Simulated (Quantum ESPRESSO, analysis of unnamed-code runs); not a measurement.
# C (Fd-3m):N_C, the line between charges +1/0 (Quantum ESPRESSO), part 2 of 2

How strongly does a change of charge (+1/0) at N_C couple to the lattice of C (Fd-3m)? Model: a cell of 64 host atoms with 1 C taken out and 1 N put in.

Quantum ESPRESSO 7.5; Quantum ESPRESSO plane-wave DFT, LDA-PW92, JTH 2.0 LDA potentials; two charge states of a defect supercell and the line between their minima.

So far: The structure; Relaxation at charge +1; Relaxation at charge 0.

**3. Relaxation at charge 0 (continued)**

Level of this step: Quantum ESPRESSO plane-wave DFT, LDA-PW92, JTH 2.0 LDA potentials; relaxation of all atoms of a defect supercell at fixed charge in a uniform background (Quantum ESPRESSO).

Relaxation path:

```tsv
step	energy less that of the first step (eV)
0	0.0000
1	-1.0276
2	-1.1756
3	-1.1908
4	-1.1964
5	-1.1979
6	-1.1983
7	-1.1984
```

The atoms that moved most (Å):

```tsv
atom	dx	dy	dz	length
C38	0.040	-0.022	-0.055	0.071
C16	-0.024	-0.024	0.048	0.059
C20	0.030	0.047	0.008	0.056
C61	0.027	0.032	0.014	0.044
C23	-0.026	0.026	-0.024	0.044
C5	-0.028	-0.024	0.016	0.040
C46	0.014	-0.008	-0.037	0.040
C15	-0.032	0.019	-0.014	0.040
```

Levels next to the filling edge at the end (bands from 1, the run's own zero):

```tsv
spin	band	energy (eV)	filled by count
up	125	10.832	yes
up	126	13.606	yes
up	127	13.607	yes
up	128	13.610	yes
up	129	17.044	yes
up	130	17.888	no
up	131	17.935	no
up	132	17.951	no
up	133	18.189	no
up	134	18.189	no
down	124	10.845	yes
down	125	10.847	yes
down	126	13.626	yes
down	127	13.627	yes
down	128	13.629	yes
down	129	17.182	no
down	130	17.946	no
down	131	17.988	no
down	132	18.002	no
down	133	18.209	no
```

From the first step to the last the energy fell by 1.198 eV, and the largest move was 0.07 Å (C38).

**4. Single points along the line**

The straight line between the two minima reduces the change of structure to one coordinate; points past both ends test how harmonic the wells are.

R(λ) = R₀ + λ (R₁ − R₀), centre of mass held: λ = 0 is the minimum of charge 0, λ = 1 that of charge +1. One of the runs, charge +1 at λ = 0:

pw.in

```
&CONTROL
  calculation = 'scf'
  prefix = 'pwscf'
  outdir = './tmp'
  pseudo_dir = './pseudo'
  tprnfor = .true.
  disk_io = 'low'
/
&SYSTEM
  ibrav = 0
  nat = 64
  ntyp = 2
  ecutwfc = 40
  ecutrho = 240
  nbnd = 136
  occupations = 'smearing'
  smearing = 'fd'
  degauss = 0.00073499
  tot_charge = 1
  nosym = .true.
/
&ELECTRONS
  conv_thr = 6d-08
  electron_maxstep = 100
  mixing_beta = 0.5
  startingpot = 'file'
  startingwfc = 'file'
/
ATOMIC_SPECIES
C     12.0110 C.LDA_PW-JTH.UPF
N     14.0070 N.LDA_PW-JTH.UPF
CELL_PARAMETERS angstrom
   7.0600056622    0.0000000000    0.0000000000
   0.0000000000    7.0600056622    0.0000000000
   0.0000000000    0.0000000000    7.0600056622
ATOMIC_POSITIONS crystal
C      0.0000353714   -0.0002679753   -0.0001067094
C      0.0000960755    0.2497729266    0.2499111459
[... 13 atom lines left out ...]
C      0.3714008369    0.3715483532    0.6287085654
[... 6 atom lines left out ...]
C      0.3713784463    0.6285726599    0.3716833004
[... 14 atom lines left out ...]
C      0.6294742896    0.3704834755    0.3706695971
[... 18 atom lines left out ...]
N      0.4997235744    0.5003028563    0.5004919979
[... 2 atom lines left out ...]
C      0.7493068734    0.7490944365    0.4994240475
C      0.6280030598    0.6281361058    0.6283188659
[... 2 atom lines left out ...]
C      0.8749774768    0.8747223189    0.6251201162
K_POINTS gamma
```

Launch:

```console
OMP_NUM_THREADS=1 mpirun -n 4 pw.x -in pw.in > pw.out
```

Log:

```text
[shortened: banners, details of potentials and solvers, and blank lines are left out]
[banner, memory and clock lines left out]
     file C.LDA_PW-JTH.UPF: wavefunction(s)  0S 2P 0P renormalized
     file N.LDA_PW-JTH.UPF: wavefunction(s)  0S 0P renormalized
     gamma-point specific algorithms are used
     bravais-lattice index     =            0
     lattice parameter (alat)  =      13.3415  a.u.
     unit-cell volume          =    2374.7164 (a.u.)^3
     number of atoms/cell      =           64
     number of atomic types    =            2
     number of electrons       =       256.00
     number of Kohn-Sham states=          136
     kinetic-energy cutoff     =      40.0000  Ry
     charge density cutoff     =     240.0000  Ry
     scf convergence threshold =      6.0E-08
     mixing beta               =       0.5000
     number of iterations used =            8  plain     mixing
     Exchange-correlation= SLA PW NOGX NOGC
                           (   1   4   0   0   0   0   0)
[...]
./tmp/pwscf.save/charge-density
     Checking if some PAW data can be deallocated...
     Self-consistent Calculation
     iteration #  1     ecut=    40.00 Ry     beta= 0.50
     total energy              =   -1150.70273905 Ry
     estimated scf accuracy    <       0.30272058 Ry
     iteration #  2     ecut=    40.00 Ry     beta= 0.50
[...]
total energy              =   -1150.79704997 Ry
     estimated scf accuracy    <       0.00000046 Ry
     iteration #  8     ecut=    40.00 Ry     beta= 0.50
[...]
k = 0.0000 0.0000 0.0000 (  5066 PWs)   bands (ev):
    -8.4656  -6.9069  -5.7871  -5.7791  -5.7765  -5.6304  -5.6300  -4.4480
[...]
the Fermi energy is    15.1630 ev
!    total energy              =   -1150.79705001 Ry
[...]
estimated scf accuracy    <       0.00000004 Ry
[...]
convergence has been achieved in   8 iterations
     Forces acting on atoms (cartesian axes, Ry/au):
     atom    1 type  1   force =     0.00002892    0.00002687   -0.00004000
[...]
Total force =     0.136412     Total SCF correction =     0.000363
```

Energies over each state's relaxed minimum (eV):

```tsv
λ	Q (amu½ Å)	charge +1	charge 0
-0.5	-0.145	0.3083	0.0310
0	0.000	0.1392	0.0000
0.33	0.096	0.0632	0.0134
0.67	0.195	0.0155	0.0561
1	0.291	0.0000	0.1263
1.5	0.436	0.0366	0.2885
```

**5. Configuration-coordinate diagram**

Each curve is fitted by a parabola E = ½ Ω² Q² through its minimum; S = relaxation energy / ħΩ.

ΔQ = 0.291 amu½ Å, ΔR = 0.084 Å, modal mass 12.0 amu.

```tsv
state	ħΩ (meV)	relaxation energy (eV)	S	largest miss (meV)
charge +1	116.7	0.139	1.19	2.2
charge 0	112.5	0.126	1.12	1.5
```

**6. Outcome**

| Quantity | Value |
| --- | --- |
| ΔQ | 0.29 amu½ Å |
| relaxation energy of charge plus 1 | 0.14 eV |
| relaxation energy of charge 0 | 0.13 eV |
| Huang–Rhys factor of charge 0 | 1.1 |

In words: The change of charge moves the atoms by ΔQ = 0.29 amu½ Å, and the cell's lattice takes up 0.14 eV (charge +1) and 0.13 eV (charge 0). From the minimum of charge 0 to that of charge +1 the largest moves are 0.03 to 0.05 Å, by 4 C atoms, 1.6 Å from the defect's centre. These are differences at fixed charge from uncorrected cell energies; ions beyond the cell can't answer, so in an ionic host they are too small. No level is placed here, since that needs the host's edges and a correction. Limits: one start from small random displacements, which can miss a deeper distorted minimum; one cell of 64 atoms at the zone centre, images 7.1 Å apart; that one point can miss the host's band edges, so a level near an edge may be bound by the sampling alone; LDA-PW92 makes the gap too small and tends to spread out bound carriers.

[Logs are printed without paths, hosts, clocks, repeated set-up lines and the standing remarks that a program may print on its own settings, such as how far it seeks lower states.]

[Hosts, paths, dates, database ids (printed as entryN), source tags and the programs' standing remarks are cut or masked in the printed files.]
